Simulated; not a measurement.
**One crystal, many levels of theory: SnS2/SnS2/SnS2 (1T multilayer)**

Which level of theory is worth its cost for the gap of SnS2/SnS2/SnS2 (1T multilayer)?

Calculated with an electronic-structure code; density functionals, hybrids and G0W0, plane waves, PAW.

## (1) Set-up

The cell holds 9 atoms: 3 Sn and 6 S. Cell: a = 3.669 Å, b = 3.669 Å, c = 52.400 Å, α = 90.0°, β = 90.0°, γ = 120.0°. Regions: layer 1 (SnS2), 3 atoms (1 Sn and 2 S); layer 2 (SnS2), 3 atoms (1 Sn and 2 S); layer 3 (SnS2), 3 atoms (1 Sn and 2 S). Vacuum lies along c.

The structure was relaxed with PBE-D3(BJ). At the settings of the band run the largest force is still 0.09 eV/Å. The runs that relaxed it are not among those shown. The Coulomb interaction is cut off across the vacuum.

## (2) PBE on the 6×6×1 mesh

Levels along a band path, at the cheap level, show where the edges lie and whether the meshes to come will hold them.

This step: DFT, PBE, plane waves, PAW; PAW set soft_1.

Contents of input.yaml:

```yaml
crystal:
  lattice:
    - [3.6694290273, 0.0, 0.0]
    - [-1.8347145136, 3.177818755, 0.0]
    - [0.0, 0.0, 52.4]
  atoms:
    - { symbol: Sn, position: [0.0, 0.0, 0.3889568401] }
    - { symbol: S, position: [0.3333333333, 0.6666666667, 0.4171788905] }
    - { symbol: S, position: [0.6666666667, 0.3333333333, 0.3606875406] }
    - { symbol: Sn, position: [0.0, 0.0, 0.5] }
    - { symbol: S, position: [0.3333333333, 0.6666666667, 0.5282058993] }
    - { symbol: S, position: [0.6666666667, 0.3333333333, 0.4717941007] }
    - { symbol: Sn, position: [0.0, 0.0, 0.6110431599] }
    - { symbol: S, position: [0.3333333333, 0.6666666667, 0.6393124594] }
    - { symbol: S, position: [0.6666666667, 0.3333333333, 0.5828211095] }
  periodic: [true, true, false]
kpoints:
  mp_grid: { grid: [6, 6, 1] }
  band_path:
    path:
      - [0, 0, 0]
      - [0.5, 0, 0]
      - [0.3333333333333, 0.3333333333333, 0]
      - [0, 0, 0]
    npoints: 10
hamiltonian:
  xc: pbe
  pseudopotentials: { kind: paw, paw: { folder: soft_1 } }
scf:
  occupations: { method: fermi_dirac, width: 0.02 }
  n_extra_bands: 7
output:
  eigenvalues: true
  forces: true
  stress: true
  write_density: true
  write_potential: true
  elf: true
  volumetric_format: npy
```

Command:

```
$ dft run input.yaml --threads 3 --pin off --max-ram 92160MiB --backend cuda --events-out ev --progress --plain --runs-dir out --devices 1 --max-vram 13GiB
```

Numbers of over 12 decimals in the logs are rounded to 6 here.

Output:

```text
scf.n_extra_bands = 7 over 39 filled bands (N_el = 78.0): the run solves 46 bands
GPUs: using 1 of 1 available (devices: 1).
Engine: dft, x86_64-unknown-linux-gnu
Pseudopotentials: kind: paw
Pseudopotential: Sn, paw, valence charge 14, recommended cutoff 420 eV (normal), soft_1/Sn.paw
Pseudopotential: S, paw, valence charge 6, recommended cutoff 420 eV (normal), soft_1/S.paw
Functional definition: PBE
  parameter kappa = 0.804
  parameter beta = 0.066725
  exchange = pbe_x(kappa = kappa, mu = beta*pi^2/3)
  correlation = pbe_c(beta = beta)
device memory: the entry about to start is reckoned to put 6.0 GiB on a device that reports 58.0 GiB free (of which the cap on the GPU budget leaves the run 13.0 GiB)
GPU FFT provider: cuFFT
GPU libraries: cuBLAS 13.8.2, cuFFT 12.4.0, cuSOLVER 12.3.4
Crystal: 9 atoms, lattice volume = 611.025 Å³
Basis set: ecut = 420 eV, 11923 PW (Γ), exchange–correlation on 50×50×720 points (8 copies of the dense FFT grid, shifted against one another)
Bands: 46, of which v1, the nominal top of the filled ones, is band 39 counted from 1 (38 counted from 0)
Symmetry: 12 space group operations
Space group: P-3m1 (ITA 164), of the structure as read, at distance tolerance 8.5e-5 Å
k-points: 7 of 36
Non-local potential: Sn, projectors of the file, l = 0: 2, l = 1: 2, l = 2: 2, l = 3: 1
Non-local potential: S, projectors of the file, l = 0: 2, l = 1: 2, l = 2: 1
PAW form: soft (Blöchl's): semilocal exchange-correlation on the pseudo side does not see the compensation charge
PAW one-centre angular grid: Sn, 590 points (default); XC on 64 Gauss nodes
PAW one-centre angular grid: S, 110 points (default); XC on 64 Gauss nodes
Initial density: superposition of atomic densities (neutral atoms: chi_scale 0, normalization atom)
Initial wavefunctions: pseudopotential atomic-orbital guess
GPU buffer pool allocated for 225000 grid points (all kernels)
GPU transforms: local potential and band sums: pruned to the plane-wave sphere, on 25×25×360
Functional: x = pbe(κ = 0.804, μ = 0.219515), c = pbe(β = 0.066725)
SCF iter   1: F=—  HF=-23490.060397 eV  |F-HF|=—  |Δ(HF+E_count)|=         —  Δρ=2.35e-2  dr2=5.34e0  ethr=3.10e-3  ⟨swp⟩=18.6  Hψ=2412  notcnv=0
preconditioner: auto → Resta (q_TF=auto, 1.936 Å⁻¹)  ε∞=1.8  [insulator: Δε(μ)=1.996 eV  Ē_g=14.661 eV  σ=0.020 eV  W_gap=1.00  n_scr=32 (ndim 8)  ℏωp=13.3 eV  f_vac=0.652  D(μ)=0.00/eV (n_scr^D=0)  ε∞_Penn≈1.8  vacuum switching on, ρ_ref=1.6e-2 e/Å³]
SCF iter   2: F=—  HF=-23488.579874 eV  |F-HF|=—  |Δ(HF+E_count)|=    1.48e0  Δρ=9.72e-3  dr2=4.70e-1  ethr=3.10e-3  ⟨swp⟩=4.9  Hψ=849  notcnv=0  defer=10
SCF iter   3: F=—  HF=-23488.522301 eV  |F-HF|=—  |Δ(HF+E_count)|=   5.76e-2  Δρ=4.67e-3  dr2=8.71e-2  ethr=6.03e-4  ⟨swp⟩=4.0  Hψ=649  notcnv=0  defer=10
SCF iter   4: F=—  HF=-23488.525519 eV  |F-HF|=—  |Δ(HF+E_count)|=   3.22e-3  Δρ=1.05e-3  dr2=1.76e-2  ethr=1.12e-4  ⟨swp⟩=4.3  Hψ=704  notcnv=0  defer=10
SCF iter   5: F=—  HF=-23488.530685 eV  |F-HF|=—  |Δ(HF+E_count)|=   5.17e-3  Δρ=9.32e-4  dr2=5.15e-2  ethr=2.26e-5  ⟨swp⟩=5.6  Hψ=723  notcnv=0  defer=10  recentre
SCF iter   6: F=—  HF=-23488.525026 eV  |F-HF|=—  |Δ(HF+E_count)|=   5.66e-3  Δρ=3.47e-4  dr2=1.74e-3  ethr=2.26e-5  ⟨swp⟩=4.3  Hψ=532  notcnv=0  defer=10
SCF iter   7: F=—  HF=-23488.525130 eV  |F-HF|=—  |Δ(HF+E_count)|=   1.04e-4  Δρ=7.69e-5  dr2=1.12e-4  ethr=2.23e-6  ⟨swp⟩=2.7  Hψ=549  notcnv=0  defer=10
SCF iter   8: F=—  HF=-23488.525144 eV  |F-HF|=—  |Δ(HF+E_count)|=   1.43e-5  Δρ=2.76e-5  dr2=9.32e-6  ethr=1.44e-7  ⟨swp⟩=3.1  Hψ=602  notcnv=0  defer=10
SCF iter   9: F=—  HF=-23488.525424 eV  |F-HF|=—  |Δ(HF+E_count)|=   2.80e-4  Δρ=1.67e-5  dr2=3.87e-6  ethr=1.19e-8  ⟨swp⟩=3.1  Hψ=732  notcnv=0  defer=10
SCF iter  10: F=—  HF=-23488.525424 eV  |F-HF|=—  |Δ(HF+E_count)|=   7.90e-7  Δρ=7.48e-6  dr2=7.51e-7  ethr=4.96e-9  ⟨swp⟩=2.9  Hψ=660  notcnv=0  defer=10
SCF iter  11: F=-23488.525423 eV  HF=-23488.525423 eV  |F-HF|=2.10e-8  |Δ(HF+E_count)|=   1.81e-7  Δρ=1.26e-6  dr2=2.87e-8  ethr=1.28e-10  ⟨swp⟩=30.4  Hψ=4494  notcnv=0
SCF 1 converged in 11 iterations: F = -23488.525423 eV  dr2 = 2.87e-8
[...]
device memory: the entry about to start is reckoned to put 4.3 GiB on a device that reports 53.1 GiB free (of which the cap on the GPU budget leaves the run 13.0 GiB)
NSCF: frozen V_eff on 31 k-points
SCF converged after 11 iterations
Free energy (F): -23488.525423 eV
Harris-Foulkes:  -23488.525423 eV  (|F-HF|=2.10e-8)
Internal energy: -23488.525423 eV  (E = F + TS)
E sigma→0 (E₀):  -23488.525423 eV
Fermi energy:    -5.956507 eV
--- Per-component energies (eV) ---
  E_band       = -1378.419250
  E_kinetic    = 1137.011020
  E_local      = -357609.853264  (includes V_loc(G=0)·N_el)
  E_nonlocal   = 643.194002
  E_hartree    = 178111.472643
  E_xc         = -907.040147
  E_vxc        = -732.332127  (∫ρ·V_xc dr)
  E_paw        = -16767.319339  (= ΣΔE_a)
  E_vpaw       = -1039.424370  (= ΣTr[D̂ρ^β])
  E_aug_tail   = 0.000883  (compensation charges beyond the density's cutoff)
  E_ewald      = 171904.008777
  E_smearing   = -0.000000  (= −TS)
  E_closure    = -0.000000  (closes the sum)
  Σ components = -23488.525423   (vs F -23488.525423, Δ=0.00e0)
--- Forces (eV/Å), atoms counted from 1 ---
  atom   1  Sn    -0.00000000     0.00000000    -0.06783327
  atom   2  S      0.00000000     0.00000000    -0.02249857
  atom   3  S      0.00000000    -0.00000000    -0.08759098
  atom   4  Sn     0.00000000     0.00000000     0.00000000
  atom   5  S     -0.00000000     0.00000000    -0.00857040
  atom   6  S      0.00000000    -0.00000000     0.00857040
  atom   7  Sn     0.00000000    -0.00000000     0.06783327
  atom   8  S     -0.00000000     0.00000000     0.08759098
  atom   9  S      0.00000000    -0.00000000     0.02249857
  max |Σ_I F_I| component: 3.12e-17 eV/Å
--- 2D stress c σ (N/m, compression-positive) ---
        3.847761      -0.000000       0.000000
       -0.000000       3.847761       0.000000
        0.000000       0.000000       0.000000
  P = ½ c Tr σ = 3.8478 N/m
--- Band table (eV; the first three rows and the last of 7) ---
  k-point 0: bands = [... 35 lower, -6.8876, -6.8736, -6.8487, -6.8487, -4.6453, -4.1976, -3.7552, -2.9804, ... 3 higher]
  k-point 1: bands = [... 35 lower, -6.9062, -6.8004, -6.7552, -6.7288, -3.9842, -3.8454, -3.7107, -2.1711, ... 3 higher]
  k-point 2: bands = [... 35 lower, -7.1021, -6.9813, -6.9558, -6.8424, -4.8884, -4.6570, -4.4921, -1.9340, ... 3 higher]
  k-point 6: bands = [... 35 lower, -7.4329, -7.4329, -7.0432, -7.0432, -4.5342, -4.1429, -3.7568, -1.1105, ... 3 higher]
```

The job ended after 10 s (1 × NVIDIA H100 80GB HBM3 (shared by 6 runs) with 3 threads of AMD EPYC 7R13 (Zen 3), shared host; peak memory 1.1 GiB; 12 s of CPU time).

In the SCF lines HF is the Harris–Foulkes energy and dr2 the Hartree energy of the density residual, in eV; the loop may stop once dr2 is under the threshold and the program's other checks hold. Hψ counts applications of the Hamiltonian.

This step gave:

| Item | Value |
| --- | --- |
| filled bands | 39 |
| gap | 1.472 eV |
| valence top at | k = (0.100, 0.100, 0.000) |
| conduction bottom at | k = (0.450, 0.000, 0.000) |
| least direct gap | 1.717 eV |
| cell height | 52.4 Å |
| thickness between outer atoms | 14.60 Å |
| ionisation potential (top face) | 6.674 eV |
| electron affinity (top face) | 5.202 eV |

The gap is indirect, with the least direct gap 0.25 eV higher.

## (3) PBE+SOC on the 6×6×1 mesh

Spin-orbit coupling can split or shift the edges; a non-collinear run measures by how much.

This step: DFT, PBE with spin-orbit coupling, plane waves, PAW; PAW set soft_1.

input.yaml, the sections that differ from step 2:

```yaml
kpoints:
  mp_grid: { grid: [6, 6, 1] }
  band_path:
    path:
      - [0.0, 0.0, 0.0]
      - [0.5, 0.0, 0.0]
      - [0.3333333333, 0.3333333333, 0.0]
      - [0.1, 0.1, 0.0]
      - [0.45, 0.0, 0.0]
    npoints: 1
hamiltonian:
  xc: pbe
  pseudopotentials: { kind: paw_fr, paw: { folder: soft_1 } }
scf:
  occupations: { method: fixed }
  n_extra_bands: 14
magnetization:
  noncollinear: true
  spin_orbit: true
# crystal, output: as in step 2
```

Output:

```text
[...]
GPUs: using 1 of 1 available (devices: 1).
[...]
non-collinear run that drives no moment, with spin-orbit: no starting moment large enough to seed its density (crystal.atoms[].spin), no starting occupations that ask for one, no magnetisation constraint and no magnetic field, so the semilocal B_xc is pinned to zero
[...]
GPU FFT provider: cuFFT
GPU libraries: cuBLAS 13.8.2, cuFFT 12.4.0, cuSOLVER 12.3.4
Crystal: 9 atoms, lattice volume = 611.025 Å³
Basis set: ecut = 420 eV, 11923 PW (Γ), exchange–correlation on 50×50×720 points (8 copies of the dense FFT grid, shifted against one another)
Bands: 92, of which v1, the nominal top of the filled ones, is band 78 counted from 1 (77 counted from 0)
Symmetry: 12 space group operations + 12 with time reversal
[...]
k-points: 7 of 36
[...]
atom   5  S      0.00000000     0.00000000    -0.01207287
  atom   6  S      0.00000000    -0.00000000     0.01207287
  atom   7  Sn     0.00000000     0.00000000     0.06772180
  atom   8  S     -0.00000000     0.00000000     0.08396418
  atom   9  S      0.00000000    -0.00000000     0.02600401
  max |Σ_I F_I| component: 1.84e-17 eV/Å
--- 2D stress c σ (N/m, compression-positive) ---
        3.789303       0.000000       0.000000
       -0.000000       3.789303       0.000000
        0.000000       0.000000       0.000000
  P = ½ c Tr σ = 3.7893 N/m
--- Band table (eV; the first three rows and the last of 7) ---
  k-point 0: bands = [... 74 lower, -6.8607, -6.8607, -6.8235, -6.8235, -4.6396, -4.6396, -4.1923, -4.1923, ... 10 higher]
  k-point 1: bands = [... 74 lower, -6.7640, -6.7640, -6.7128, -6.7128, -3.9824, -3.9824, -3.8427, -3.8427, ... 10 higher]
  k-point 2: bands = [... 74 lower, -6.9493, -6.9493, -6.8376, -6.8376, -4.8839, -4.8839, -4.6532, -4.6532, ... 10 higher]
  k-point 6: bands = [... 74 lower, -7.0489, -7.0489, -7.0348, -7.0348, -4.5297, -4.5297, -4.1384, -4.1384, ... 10 higher]
[key lines of the parts left out:]
SCF converged after 12 iterations
Magnetization: |M| = 0.0000 μB,  M = (+0.0000, +0.0000, +0.0000) μB
Free energy (F): -23494.966040 eV
Fermi energy:    -6.712822 eV
```

Run time: 9.7 s. Hardware: 1 × NVIDIA H100 80GB HBM3 (shared by 6 runs) with 3 threads; peak memory 1.5 GiB.

Numbers from this step:

```
gap                             : 1.474 eV
valence top at                  : k = (0.100, 0.100, 0.000)
conduction bottom at            : k = (0.450, 0.000, 0.000)
least direct gap                : 1.720 eV
cell height                     : 52.4 Å
thickness between outer atoms   : 14.60 Å
ionisation potential (top face) : 6.670 eV
electron affinity (top face)    : 5.196 eV
```

The gap is that of PBE.

## (4) HSE06 on the 6×6×1 mesh

The screened hybrid is the usual rung above semilocal functionals: a quarter of exact exchange, cut off beyond a few ångström.

This step: DFT, HSE06, plane waves, PAW; PAW set soft_1.

Changes to input.yaml since step 3:

```diff
@@ -27,17 +27,8 @@
 hamiltonian:
-  xc: pbe
-  pseudopotentials: { kind: paw_fr, paw: { folder: soft_1 } }
+  xc: hse06
+  pseudopotentials: { kind: paw, paw: { folder: soft_1 } }
 scf:
   occupations: { method: fixed }
-  n_extra_bands: 14
-magnetization:
-  noncollinear: true
-  spin_orbit: true
+  n_extra_bands: 7
 output:
   eigenvalues: true
-  forces: true
-  stress: true
-  write_density: true
-  write_potential: true
-  elf: true
-  volumetric_format: npy
```

Output:

```text
[...]
GPUs: using 1 of 1 available (devices: 1).
[...]
davidson cushion auto → on  (no smearing: the cushion is to keep the highest requested band from converging to the state above it; pin scf.eigensolver.cushion to override)
[...]
GPU FFT provider: cuFFT
GPU libraries: cuBLAS 13.8.2, cuFFT 12.4.0, cuSOLVER 12.3.4
Crystal: 9 atoms, lattice volume = 611.025 Å³
Basis set: ecut = 420 eV, 11923 PW (Γ)
[...]
k-point 0: bands = [... 35 lower, -7.5195, -7.5195, -7.4763, -7.4763, -4.3698, -3.9204, -3.4461, -2.6874, ... 3 higher]
  k-point 1: bands = [... 35 lower, -7.5369, -7.4365, -7.4245, -7.3458, -3.6845, -3.5318, -3.3837, -1.8202, ... 3 higher]
  k-point 2: bands = [... 35 lower, -7.7530, -7.6772, -7.5966, -7.4726, -4.6684, -4.4255, -4.2480, -1.5631, ... 3 higher]
  k-point 6: bands = [... 35 lower, -8.1567, -8.1567, -7.7338, -7.7338, -4.2780, -3.8424, -3.4062, -0.6883, ... 3 higher]
  the weakly bound empty levels are not read free of the cell's end (exact_exchange)
[key lines of the parts left out:]
Free energy (F): -23504.158466 eV
Fermi energy:    -7.345830 eV
```

Elapsed: 50 s, on 1 × NVIDIA H100 80GB HBM3 (shared by 6 runs) with 3 threads; peak memory 1.7 GiB.

This step gave:

| Property | Result |
| --- | --- |
| gap | 2.327 eV |
| valence top at | k = (0.100, 0.100, 0.000) |
| conduction bottom at | k = (0.450, 0.000, 0.000) |
| least direct gap | 2.549 eV |
| ionisation potential (top face) | 7.337 eV |
| electron affinity (top face) | 5.010 eV |

The gap stands +0.86 eV against PBE.

## (5) G0W0@PBE, 6×6×1 mesh, 812 empty bands, screening to 70 eV, PAW set soft_1 files

G0W0 replaces the xc potential by the self-energy, built once from these orbitals. Only a window of levels is corrected, while the sums run over the empty bands that the input names. This step takes PAW set soft_1 files.

This step: G0W0 on PBE, plane waves, PAW; PAW set soft_1.

Changes to input.yaml since step 4:

```diff
@@ -18,12 +18,4 @@
   mp_grid: { grid: [6, 6, 1] }
-  band_path:
-    path:
-      - [0.0, 0.0, 0.0]
-      - [0.5, 0.0, 0.0]
-      - [0.3333333333, 0.3333333333, 0.0]
-      - [0.1, 0.1, 0.0]
-      - [0.45, 0.0, 0.0]
-    npoints: 1
 hamiltonian:
-  xc: hse06
+  xc: pbe
   pseudopotentials: { kind: paw, paw: { folder: soft_1 } }
@@ -31,4 +23,8 @@
   occupations: { method: fixed }
-  n_extra_bands: 7
-output:
-  eigenvalues: true
+  convergence: { dr2_threshold: 1.0e-10 }
+gw:
+  n_empty_bands: 812
+  ecut_chi: 70.0
+  qp_bands: [v3, c3]
+  qp_kpoints: band_edges
+  screening: { model: contour_deformation }
```

Output:

```text
GPUs: using 1 of 1 available (devices: 1).
[...]
GPU FFT provider: cuFFT
GPU libraries: cuBLAS 13.8.2, cuFFT 12.4.0, cuSOLVER 12.3.4
Crystal: 9 atoms, lattice volume = 611.025 Å³
Basis set: ecut = 420 eV, 11923 PW (Γ)
Bands: 48, of which v1, the nominal top of the filled ones, is band 39 counted from 1 (38 counted from 0)
Symmetry: 12 space group operations
[...]
k-points: 7 of 36
[...]
1    38     -6.7552   -18.1318     2.2396   -15.4908  0.7314    -7.1603    -7.1565  root
[...]
6    39     -7.0432   -18.0380     2.2618   -15.3547  0.7265    -7.4692    -7.4646  root
     6    40     -4.5342   -10.7503    -3.2099   -14.5694  0.7597    -3.9184    -3.9250  root
     6    41     -4.1428   -11.1388    -3.3720   -15.2073  0.7491    -3.4348    -3.4464  root
     6    42     -3.7568   -11.6416    -3.6074   -15.9839  0.7392    -3.0046    -3.0219  root
[key lines of the parts left out:]
SCF converged after 13 iterations
Free energy (F): -23488.525537 eV
Fermi energy:    -6.728829 eV
```

It took 70 s on 1 × NVIDIA H100 80GB HBM3 (shared by 6 runs) with 3 threads; peak memory 3.4 GiB.

Numbers from this step:

```yaml
bands_summed: 851
plane_waves_in_the_screening_matrix: 869
g0w0_gap_on_the_mesh: 2.429 eV
k_of_the_valence_top: 0, 0.1667, 0
k_of_the_conduction_bottom: 0, -0.5, 0
starting_gap_on_the_mesh: 1.527 eV
least_direct_g0w0_gap_on_the_computed_points: 2.657 eV
```

The gap on the mesh goes from 1.53 eV to 2.43 eV, a correction of +0.90 eV. Between the two edge states, bare exchange in place of the xc potential would open the gap by 5.88 eV, and correlation takes back 4.97 eV. The start differs from the 1.47 eV found before because this mesh misses an edge.

## (6) Gap and cost by level

Times are wall times on 1 × NVIDIA H100 80GB HBM3 (shared by 6 runs) with 3 threads of AMD EPYC 7R13 (Zen 3), shared host, good to a factor of about two. G0W0 rows are gaps on the mesh, lowered by the amount that the mesh misses the start's edges, a rough step that assumes the same correction there, and left as they are where G0W0 moved an edge. Each GW time includes its own self-consistent start, and the row with a band path holds that path's cost.

| level | mesh | empty bands, cutoff | gap (eV) | least direct gap (eV) | time |
| --- | --- | --- | --- | --- | --- |
| PBE | 6×6×1 | - | 1.47 | 1.72 | 10 s |
| PBE+SOC | 6×6×1 | - | 1.47 | 1.72 | 9.7 s |
| HSE06 | 6×6×1 | - | 2.33 | 2.55 | 50 s |
| G0W0@PBE | 6×6×1 | 812, 70 eV | 2.37 | - | 70 s |

## (7) Summary of results

| Property | Result |
| --- | --- |
| PBE | 1.47 eV |
| PBE+SOC | 1.47 eV |
| HSE06 | 2.33 eV |
| G0W0@PBE | 2.37 eV (851 bands) |
| how G0W0 is read | gap on the mesh, lowered by the amount that the mesh misses the start's edges, a rough step that assumes the same correction there |
| known limits | not at the basis limit; coarse mesh for a sheet; no spin-orbit coupling |

In words: The lowest rung within 0.25 eV of G0W0@PBE is HSE06 (2.33 eV). Of the functionals, HSE06 lies nearest G0W0@PBE (−0.05 eV). Spin-orbit coupling changes the PBE gap by +0.002 eV; only rows marked SOC hold it. Bands and cutoff are finite, so the gap is not at the basis limit. The miss can reach some tenths of an eV and take either sign; the mesh is an error of its own. The mesh in the plane is coarse for a sheet; gap and any exciton binding can still move on denser ones.

[Paths, hosts, dates, memory and timing lines, banners, echoed tables and standing remarks are left out of the program output.]

[Logs are printed without paths, hosts, clocks, repeated set-up lines and the standing remarks that a program may print on its own settings, such as how far it seeks lower states.]

[Runs of the session that timed out or met a known fault of the program may be left out.]

[Cells called generated may have been cut or substituted from an entry of the Crystallography Open Database or the Materials Project.]

[Hosts, paths, dates, database ids (printed as entryN), source tags and the programs' standing remarks are cut or masked in the printed files.]
